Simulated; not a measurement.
Entries from a set of simulations; values are calculated unless marked as measured.

```json
{"subject": "SrInNi in the AlB2 type: phonon-mediated transition temperature", "lattice_ang": [[4.4806, 0.0, 0.0], [-2.2403, 3.8803, 0.0], [0.0, 0.0, 4.5666]], "atoms": [["Sr", 1.0, 1.0, 0.0], ["In", 0.3333, 0.6667, 0.5], ["Ni", 0.6667, 0.3333, 0.5]], "method": "DFT PBE, scalar-relativistic, plane waves, PAW; PAW set soft_1", "program": "unnamed code", "settings_of_one_run": "cutoff 420 eV, 6×6×6 k-mesh, Methfessel-Paxton occupations, smearing width 0.2 eV, 12×12×12 scattering mesh, 3×3×2 q-mesh, PAW set soft 1", "cost": "8 runs, 35 min in all on 4 threads of AMD EPYC 7571, shared host (the runs of this entry)", "notes": "The structure was built from a prototype and need not be the compound’s stable phase. In doubt: the program doubts the meshes or the phonons of the coupling sums (in some of the runs), which bears on λ, Tc and transport values. This run has no spin polarisation, although Ni can carry a moment. The program’s warnings: vibrations at or below zero. The resistivity is not converged: the component that moves most changes by 13 % between the two finest meshes at 300 K. The structure is a hand-built model. By the run’s own test λ is not converged in the fine mesh: it moves by 6 % between the two finest, and by up to 23 % in the other runs. The run’s transport test calls it not converged in the mesh; ρ(300 K) moves by 13 % in the component that moves most. These meshes are coarse. The compound is a prototype filled by a generator; whether it can be made, and whether it orders so, was not tested. μ* is a typed number, phonons are harmonic, and spin fluctuations are left out; at μ* = 0.13 McMillan’s formula turns 1 % in λ into about 4.9 % in Tc.", "results": {"meshes": "q 3×3×2, k 6×6×6, scattering 12×12×12", "coupling_constant_lambda": "0.509", "log_mean_phonon_energy_omega_log": "6.19 meV", "allen_dynes_tc_at_mu_star_0p1": "0.964 K", "allen_dynes_tc_at_mu_star_0p13": "0.592 K", "anisotropic_eliashberg_tc_at_mu_star_0p1": "0.844 K", "anisotropic_eliashberg_tc_at_mu_star_0p13": "0.505 K"}}
```

[Logs are printed without paths, hosts, clocks, repeated set-up lines and the standing remarks that a program may print on its own settings, such as how far it seeks lower states.]

[Hosts, paths, dates, database ids (printed as entryN), source tags and the programs' standing remarks are cut or masked in the printed files.]
